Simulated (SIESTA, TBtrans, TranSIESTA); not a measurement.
# C4 chain between two Bi chains (relaxed at zero bias, lead layers held): electron transport, part 2 of 2

Wanted: T(E) and the current-voltage curve of C4 chain between two Bi chains (relaxed at zero bias, lead layers held). The current runs along the third cell vector; the first and last atoms are layers of the leads.

SIESTA 5.4.2, TranSIESTA 5.4.2 and TBtrans 5.4.2; LDA, numerical atomic orbitals (DZP), PseudoDojo norm-conserving files converted to PSML; Green functions with half-infinite leads (the session's first sound run).

So far, transmission at the Fermi level: step 5 (transmission at zero bias) 2.00. Also open channels of the lead: step 5 3.00.

## 7. Transmission and current under bias, bias -0.3 V

This step: LDA, numerical atomic orbitals (DZP), PseudoDojo norm-conserving files converted to PSML; open system by non-equilibrium Green functions (TBtrans 5.4.2).

The transmission is formed anew from the Hamiltonian under bias, and the current is its integral weighted by the difference of the leads' Fermi functions.

TBT.fdf

```
TS.Voltage -0.3 eV
%block TBT.k
  1 0 0 0.0
  0 1 0 0.0
  0 0 1 0.0
%endblock TBT.k
%block TBT.Contour.line
  from -2.0125 eV to 2.0125 eV
  delta 0.025 eV
  method mid-rule
%endblock TBT.Contour.line
TBT.T.Bulk true
TBT.DOS.Gf true
TBT.T.Eig 3
TBT.Elecs.Eta 0.0001 eV
TBT.DOS.A true
TBT.Current.Orb true
%include DEV.fdf
```

Command:

```bash
OMP_NUM_THREADS=1 mpirun -n 2 tbtrans TBT.fdf > main.tbt-0.3.out
```

Wall time 2.2 s (2 MPI ranks of Arm Neoverse V2, shared host); peak memory 0.19 GiB.

Numbers from this step:

| Property | Result |
| --- | --- |
| transmission at the Fermi level | 1.992 |
| current | -4.62e-5 A, both spins |

One spin; bias -0.3 V. Transmission against energy, zero at the mean Fermi level:

| energy (eV) | transmission |
| --- | --- |
| -2.000 | 0.00134 |
| -1.900 | 0.00133 |
| -1.800 | 0.00131 |
| -1.700 | 0.00130 |
| -1.600 | 0.00128 |
| -1.500 | 0.00126 |
| -1.400 | 0.00127 |
| -1.300 | 0.00187 |
| -1.200 | 0.628 |
| -1.100 | 0.595 |
| -1.000 | 0.647 |
| -0.900 | 0.755 |
| -0.800 | 0.918 |
| -0.700 | 1.13 |
| -0.600 | 1.39 |
| -0.500 | 1.63 |
| -0.400 | 1.82 |
| -0.300 | 1.93 |
| -0.200 | 1.98 |
| -0.100 | 1.99 |
| 0.000 | 1.99 |
| 0.100 | 1.99 |
| 0.200 | 1.97 |
| 0.300 | 1.91 |
| 0.400 | 1.81 |
| 0.500 | 1.67 |
| 0.600 | 1.50 |
| 0.700 | 1.33 |
| 0.800 | 1.18 |
| 0.900 | 1.06 |
| 1.000 | 0.966 |
| 1.100 | 0.909 |
| 1.200 | 0.883 |
| 1.300 | 0.890 |
| 1.400 | 0.935 |
| 1.500 | 1.03 |
| 1.575 | 1.13 |
| 1.600 | 1.12 |
| 1.700 | 0.00102 |
| 1.800 | 7.7e-4 |
| 1.900 | 7.1e-4 |
| 2.000 | 6.9e-4 |

The current is -46.2 μA for both spins, so I/V is 1.99 G0. TBtrans prints one spin, half of that. By hand: Landauer's sum over the window from -0.15 to 0.15 eV: T at five even points is 1.99, 1.99, 1.99, 1.99, 1.98, Simpson's rule gives a mean of 1.99, and I ≈ 77.48 µS × 1.99 × -0.3 V = -46.2 μA, with sharp Fermi edges.

## 8. Self-consistent junction under bias, bias -0.6 V

This step: LDA, numerical atomic orbitals (DZP), PseudoDojo norm-conserving files converted to PSML; open system by non-equilibrium Green functions (TranSIESTA 5.4.2).

The bias moves on to -0.6 V from the last converged density.

DEV.fdf

```
SystemLabel DEV
NumberOfAtoms 14
NumberOfSpecies 2
%block ChemicalSpeciesLabel
  1 83 Bi
  2 6 C
%endblock ChemicalSpeciesLabel
LatticeConstant 1.0 Ang
%block LatticeVectors
  9.000000 0.000000 0.000000
  0.000000 9.000000 0.000000
  0.000000 0.000000 33.984600
%endblock LatticeVectors
AtomicCoordinatesFormat Ang
%block AtomicCoordinatesAndAtomicSpecies
  4.500000 4.500000 1.450000 1
  4.500000 4.500000 4.350000 1
  4.500000 4.500000 7.250000 1
  4.500000 4.500000 10.017211 1
  4.500000 4.500000 12.964582 1
  4.500000 4.500000 15.045428 2
  4.500000 4.500000 16.326942 2
  4.500000 4.500000 17.657667 2
  4.500000 4.500000 18.939175 2
  4.500000 4.500000 21.020024 1
  4.500000 4.500000 23.967392 1
  4.500000 4.500000 26.734600 1
  4.500000 4.500000 29.634600 1
  4.500000 4.500000 32.534600 1
%endblock AtomicCoordinatesAndAtomicSpecies
XC.Functional LDA
XC.Authors PW92
PAO.BasisSize DZP
PAO.EnergyShift 0.01 Ry
PAO.SplitNorm 0.15
Mesh.Cutoff 250 Ry
ElectronicTemperature 300 K
Spin non-polarized
MaxSCFIterations 120
SCF.MustConverge true
SCF.DM.Tolerance 0.002
SCF.H.Tolerance 0.03 eV
TS.SCF.DM.Tolerance 0.0001
TS.SCF.H.Tolerance 3.675e-04 Ry
SCF.Mixer.Method Pulay
SCF.Mixer.Weight 0.1
SCF.Mixer.History 4
WriteMullikenPop 1
%block kgrid.MonkhorstPack
  1 0 0 0.0
  0 1 0 0.0
  0 0 5 0.0
%endblock kgrid.MonkhorstPack
%block TS.Elecs
  Left
  Right
%endblock TS.Elecs
%block TS.Elec.Left
  HS ELEC.TSHS
  chemical-potential Left
  semi-inf-direction -A3
  electrode-position 1
  bulk true
  Eta 0.0001 eV
  Out-of-core true
  tbt.Out-of-core false
%endblock TS.Elec.Left
%block TS.Elec.Right
  HS ELEC.TSHS
  chemical-potential Right
  semi-inf-direction +A3
  electrode-position end -1
  bulk true
  Eta 0.0001 eV
  Out-of-core true
  tbt.Out-of-core false
%endblock TS.Elec.Right
%block TS.ChemPots
  Left
  Right
%endblock TS.ChemPots
%block TS.ChemPot.Left
  mu V/2
  contour.eq
    begin
      C-Left
      T-Left
    end
%endblock TS.ChemPot.Left
%block TS.Contour.C-Left
  part circle
  from -50.0 eV + V/2 to -10 kT + V/2
  points 25
  method g-legendre
%endblock TS.Contour.C-Left
%block TS.Contour.T-Left
  part tail
  from prev to inf
  points 10
  method g-fermi
%endblock TS.Contour.T-Left
%block TS.ChemPot.Right
  mu -V/2
  contour.eq
    begin
      C-Right
      T-Right
    end
%endblock TS.ChemPot.Right
%block TS.Contour.C-Right
  part circle
  from -50.0 eV - V/2 to -10 kT - V/2
  points 25
  method g-legendre
%endblock TS.Contour.C-Right
%block TS.Contour.T-Right
  part tail
  from prev to inf
  points 10
  method g-fermi
%endblock TS.Contour.T-Right
TS.Elecs.Neglect.Principal true
TS.Contours.Eq.Pole 2.5 eV
%block TS.Contours.nEq
  neq
%endblock TS.Contours.nEq
%block TS.Contour.nEq.neq
  part line
  from -|V|/2 - 5 kT to |V|/2 + 5 kT
  delta 0.02 eV
  method mid-rule
%endblock TS.Contour.nEq.neq
SaveElectrostaticPotential true
DM.UseSaveDM true
SolutionMethod transiesta
TS.Voltage -0.6 eV
TS.SCF.dQ.Converge false
TS.Contours.nEq.Eta 0.005 eV
```

Command:

```bash
OMP_NUM_THREADS=1 mpirun -n 2 siesta DEV.fdf > main.scf-0.6.out
```

Run time: 12 s. Hardware: 2 MPI ranks; peak memory 0.6 GiB.

The potential energy less that at 0 V, bias -0.6 V oscillates, so the rows of the table below give means over windows of 2 Å about each position, cut where the curve ends. Its maxima inside the range that stand out by 2 % of the span (Å: eV): 5.6: -0.240, 10.1: -0.0630, 12.6: -0.0360, 15.6: 0.00303, 18.1: 0.0353, 23.0: 0.119, 25.9: 0.269. Its minima: 8.3: -0.306, 11.0: -0.110, 14.4: -0.0811, 16.8: -0.0257, 19.9: -0.00135, 23.9: 0.0495, 28.0: 0.226.

Electrostatic, mean over the points within 1.5 Å of the atoms' projections. The potential energy less that at 0 V, bias -0.6 V by z; means over each step:

| z (Å) | potential energy less that at 0 V, bias -0.6 V (eV) |
| --- | --- |
| 0 | -0.293 |
| 2 | -0.272 |
| 4 | -0.249 |
| 6 | -0.244 |
| 8 | -0.286 |
| 10 | -0.112 |
| 12 | -0.0580 |
| 14 | -0.0643 |
| 16 | -0.0120 |
| 18 | 0.0160 |
| 20 | 0.0111 |
| 22 | 0.0612 |
| 24 | 0.0991 |
| 26 | 0.254 |
| 28 | 0.229 |
| 30 | 0.244 |
| 32 | 0.273 |

The open region is not held to a fixed charge; it ends 0.043 electron over neutrality, which can shift levels. Over a third of the bias falls in the electrode layers or within 2 Å of them; a longer scattering region was not tried.

## 9. Transmission and current under bias, bias -0.6 V

This step: LDA, numerical atomic orbitals (DZP), PseudoDojo norm-conserving files converted to PSML; open system by non-equilibrium Green functions (TBtrans 5.4.2).

Edit TBT.fdf of step 7 so:

```diff
@@ -1,2 +1,2 @@
-TS.Voltage -0.3 eV
+TS.Voltage -0.6 eV
 %block TBT.k
```

Command:

```bash
OMP_NUM_THREADS=1 mpirun -n 2 tbtrans TBT.fdf > main.tbt-0.6.out
```

The job ended after 2.2 s (2 MPI ranks; peak memory 0.19 GiB).

One spin; bias -0.6 V. The transmission by energy, zero at the mean Fermi level:

| energy (eV) | transmission |
| --- | --- |
| -2.000 | 0.00133 |
| -1.900 | 0.00132 |
| -1.800 | 0.00131 |
| -1.700 | 0.00129 |
| -1.600 | 0.00128 |
| -1.500 | 0.00126 |
| -1.400 | 0.00124 |
| -1.300 | 0.00124 |
| -1.200 | 0.00150 |
| -1.125 | 1.21 |
| -1.100 | 0.939 |
| -1.000 | 0.734 |
| -0.900 | 0.790 |
| -0.800 | 0.935 |
| -0.700 | 1.14 |
| -0.600 | 1.39 |
| -0.500 | 1.64 |
| -0.400 | 1.81 |
| -0.300 | 1.91 |
| -0.200 | 1.95 |
| -0.100 | 1.96 |
| 0.000 | 1.96 |
| 0.100 | 1.97 |
| 0.200 | 1.96 |
| 0.300 | 1.91 |
| 0.400 | 1.81 |
| 0.500 | 1.66 |
| 0.600 | 1.49 |
| 0.700 | 1.32 |
| 0.800 | 1.17 |
| 0.900 | 1.06 |
| 1.000 | 0.977 |
| 1.100 | 0.937 |
| 1.200 | 0.941 |
| 1.300 | 1.01 |
| 1.400 | 1.22 |
| 1.450 | 1.47 |
| 1.500 | 0.00305 |
| 1.600 | 8.6e-4 |
| 1.700 | 7.3e-4 |
| 1.800 | 7.0e-4 |
| 1.900 | 7.0e-4 |
| 2.000 | 7.0e-4 |

The current is -90.6 μA for both spins, so I/V is 1.95 G0. TBtrans prints one spin, half of that. By hand: Landauer's sum over the window from -0.3 to 0.3 eV: T at five even points is 1.91, 1.95, 1.96, 1.96, 1.91, Simpson's rule gives a mean of 1.95, and I ≈ 77.48 µS × 1.95 × -0.6 V = -90.7 μA, with sharp Fermi edges.

## 10. Self-consistent junction under bias, bias -0.9 V

This step: LDA, numerical atomic orbitals (DZP), PseudoDojo norm-conserving files converted to PSML; open system by non-equilibrium Green functions (TranSIESTA 5.4.2).

The bias moves on to -0.9 V from the last converged density.

Edit DEV.fdf of step 8 so:

```diff
@@ -135,3 +135,3 @@
 SolutionMethod transiesta
-TS.Voltage -0.6 eV
+TS.Voltage -0.9 eV
 TS.SCF.dQ.Converge false
```

Command:

```bash
OMP_NUM_THREADS=1 mpirun -n 2 siesta DEV.fdf > main.scf-0.9.out
```

Wall time 13 s (2 MPI ranks); peak memory 0.66 GiB.

The potential energy less that at 0 V, bias -0.9 V oscillates, so the rows of the table below give means over windows of 2 Å about each position, cut where the curve ends. Its maxima inside the range that stand out by 2 % of the span (Å: eV): 5.5: -0.369, 10.1: -0.100, 12.1: -0.108, 15.5: 0.00952, 18.1: 0.0729, 22.9: 0.186, 25.9: 0.393. Its minima: 8.2: -0.470, 11.0: -0.176, 14.1: -0.171, 16.7: -0.0615, 19.8: -0.00702, 23.9: 0.0780, 27.9: 0.339.

Electrostatic, mean over the points within 1.5 Å of the atoms' projections. Table of potential energy less that at 0 V, bias -0.9 V by z; means over each step:

z (Å), potential energy less that at 0 V, bias -0.9 V (eV) and a bar from the least value:
```
        0     -0.440 
        2     -0.411 #
        4     -0.380 ##
        6     -0.377 ##
        8     -0.440 
       10     -0.174 #########
       12     -0.129 ###########
       14     -0.146 ##########
       16     -0.027 ###############
       18      0.031 #################
       20      0.025 ################
       22      0.122 ####################
       24      0.150 #####################
       26      0.373 #############################
       28      0.343 ############################
       30      0.368 #############################
       32      0.410 ##############################
```

The open region is not held to a fixed charge; it ends 0.036 electron over neutrality, which can shift levels. Over a third of the bias falls in the electrode layers or within 2 Å of them; a longer scattering region was not tried.

## 11. The series together

The runs compared:

| bias (V) | excess charge of the open region (e) |
| --- | --- |
| -0.9 | 0.0362 |
| -0.6 | 0.0426 |
| -0.3 | 0.0468 |

The runs together. The potential energy less that at 0 V by z:

| z (Å) | -0.9 (eV) | -0.6 (eV) | -0.3 (eV) |
| --- | --- | --- | --- |
| 0 | -0.450 | -0.300 | -0.150 |
| 1 | -0.430 | -0.286 | -0.143 |
| 2 | -0.411 | -0.272 | -0.136 |
| 3 | -0.394 | -0.260 | -0.129 |
| 4 | -0.379 | -0.249 | -0.123 |
| 5 | -0.370 | -0.241 | -0.119 |
| 6 | -0.372 | -0.241 | -0.118 |
| 7 | -0.403 | -0.261 | -0.127 |
| 8 | -0.465 | -0.302 | -0.146 |
| 9 | -0.368 | -0.240 | -0.117 |
| 10 | -0.103 | -0.0651 | -0.0326 |
| 11 | -0.175 | -0.110 | -0.0554 |
| 12 | -0.110 | -0.0439 | -0.0156 |
| 13 | -0.128 | -0.0399 | -0.00635 |
| 14 | -0.171 | -0.0759 | -0.0224 |
| 15 | -0.0514 | -0.0318 | -0.0144 |
| 16 | -0.0164 | -0.00576 | -0.00367 |
| 17 | -0.0531 | -0.0235 | -0.00591 |
| 18 | 0.0701 | 0.0330 | 0.0103 |
| 19 | 0.0220 | 0.0206 | 0.0117 |
| 20 | -8.0e-5 | -8.5e-4 | 0.00326 |
| 21 | 0.0737 | 0.0187 | 0.00138 |
| 22 | 0.110 | 0.0518 | 0.0188 |
| 23 | 0.183 | 0.118 | 0.0578 |
| 24 | 0.0804 | 0.0511 | 0.0278 |
| 25 | 0.306 | 0.209 | 0.108 |
| 26 | 0.392 | 0.268 | 0.137 |
| 27 | 0.355 | 0.239 | 0.121 |
| 28 | 0.339 | 0.226 | 0.114 |
| 29 | 0.349 | 0.232 | 0.117 |
| 30 | 0.367 | 0.244 | 0.122 |
| 31 | 0.389 | 0.258 | 0.129 |
| 32 | 0.410 | 0.273 | 0.136 |
| 33 | 0.432 | 0.287 | 0.144 |

## 12. Transmission and current under bias, bias -0.9 V

This step: LDA, numerical atomic orbitals (DZP), PseudoDojo norm-conserving files converted to PSML; open system by non-equilibrium Green functions (TBtrans 5.4.2).

Edit TBT.fdf of step 9 so:

```diff
@@ -1,2 +1,2 @@
-TS.Voltage -0.6 eV
+TS.Voltage -0.9 eV
 %block TBT.k
```

Command:

```bash
OMP_NUM_THREADS=1 mpirun -n 2 tbtrans TBT.fdf > main.tbt-0.9.out
```

It took 2.2 s on 2 MPI ranks; peak memory 0.19 GiB.

One spin; bias -0.9 V. The transmission by energy, zero at the mean Fermi level:

| energy (eV) | transmission |
| --- | --- |
| -2.000 | 0.00132 |
| -1.800 | 0.00130 |
| -1.600 | 0.00127 |
| -1.400 | 0.00122 |
| -1.200 | 0.00121 |
| -1.000 | 0.0208 |
| -0.800 | 0.972 |
| -0.600 | 1.42 |
| -0.400 | 1.77 |
| -0.200 | 1.84 |
| 0.000 | 1.86 |
| 0.200 | 1.90 |
| 0.400 | 1.80 |
| 0.600 | 1.49 |
| 0.800 | 1.18 |
| 1.000 | 1.02 |
| 1.200 | 1.12 |
| 1.325 | 1.96 |
| 1.400 | 0.00143 |
| 1.600 | 7.1e-4 |
| 1.800 | 6.9e-4 |
| 2.000 | 7.0e-4 |

The current is -128 μA for both spins, so I/V is 1.84 G0. TBtrans prints one spin, half of that.

## 13. Side by side

The runs compared:

| bias (V) | current (A, both spins) |
| --- | --- |
| -0.9 | -1.28e-4 |
| -0.6 | -9.06e-5 |
| -0.3 | -4.62e-5 |

The runs together. Transmission against energy, zero at the mean Fermi level:

| energy (eV) | -0.9 | -0.6 | -0.3 |
| --- | --- | --- | --- |
| -2.000 | 0.00132 | 0.00133 | 0.00134 |
| -1.800 | 0.00130 | 0.00131 | 0.00131 |
| -1.600 | 0.00127 | 0.00128 | 0.00128 |
| -1.400 | 0.00122 | 0.00124 | 0.00127 |
| -1.200 | 0.00121 | 0.00150 | 0.628 |
| -1.000 | 0.0208 | 0.734 | 0.647 |
| -0.800 | 0.972 | 0.935 | 0.918 |
| -0.600 | 1.42 | 1.39 | 1.39 |
| -0.400 | 1.77 | 1.81 | 1.82 |
| -0.200 | 1.84 | 1.95 | 1.98 |
| 0.000 | 1.86 | 1.96 | 1.99 |
| 0.100 | 1.89 | 1.97 | 1.99 |
| 0.200 | 1.90 | 1.96 | 1.97 |
| 0.400 | 1.80 | 1.81 | 1.81 |
| 0.600 | 1.49 | 1.49 | 1.50 |
| 0.800 | 1.18 | 1.17 | 1.18 |
| 1.000 | 1.02 | 0.977 | 0.966 |
| 1.200 | 1.12 | 0.941 | 0.883 |
| 1.325 | 1.96 | 1.04 | 0.897 |
| 1.400 | 0.00143 | 1.22 | 0.935 |
| 1.450 | 9.4e-4 | 1.47 | 0.976 |
| 1.600 | 7.1e-4 | 8.6e-4 | 1.12 |
| 1.800 | 6.9e-4 | 7.0e-4 | 7.7e-4 |
| 2.000 | 7.0e-4 | 7.0e-4 | 6.9e-4 |

## 14. The I-V curve

This step: LDA, numerical atomic orbitals (DZP), PseudoDojo norm-conserving files converted to PSML; open system by non-equilibrium Green functions (SIESTA post-processed).

The currents of all voltages are gathered, beside the estimate that a fixed zero-bias T(E) would give.

Table of current through one cell, both spins by bias:

| bias (V) | self-consistent (μA) | from the zero-bias transmission (μA) |
| --- | --- | --- |
| 0.000 | 0 | 0 |
| -0.300 | -46.2 | -46.3 |
| -0.600 | -90.6 | -91.9 |
| -0.900 | -128 | -135 |

## 15. What came out

```json
{
 "conductance, first run": "2.00 G₀",
 "largest force component left on a free atom in the relaxation shown, at its settings": "0.00167 eV/Å",
 "current at -0.9 V, first run": "-128 μA"
}
```

What this shows: The junction conducts 2.00 G0 at zero bias and carries -128 μA at -0.9 V. The junction passes 67 % of what the lead's channels allow. At -0.9 V the self-consistent current is 0.95 times what the zero-bias transmission gives. The leads are evenly spaced chains of single atoms, an idealisation: real ones can dimerise or buckle, and some carry moments. Spin-orbit coupling is left out.

[Logs are printed without paths, hosts, clocks, repeated set-up lines and the standing remarks that a program may print on its own settings, such as how far it seeks lower states.]

[Hosts, paths, dates, database ids (printed as entryN), source tags and the programs' standing remarks are cut or masked in the printed files.]
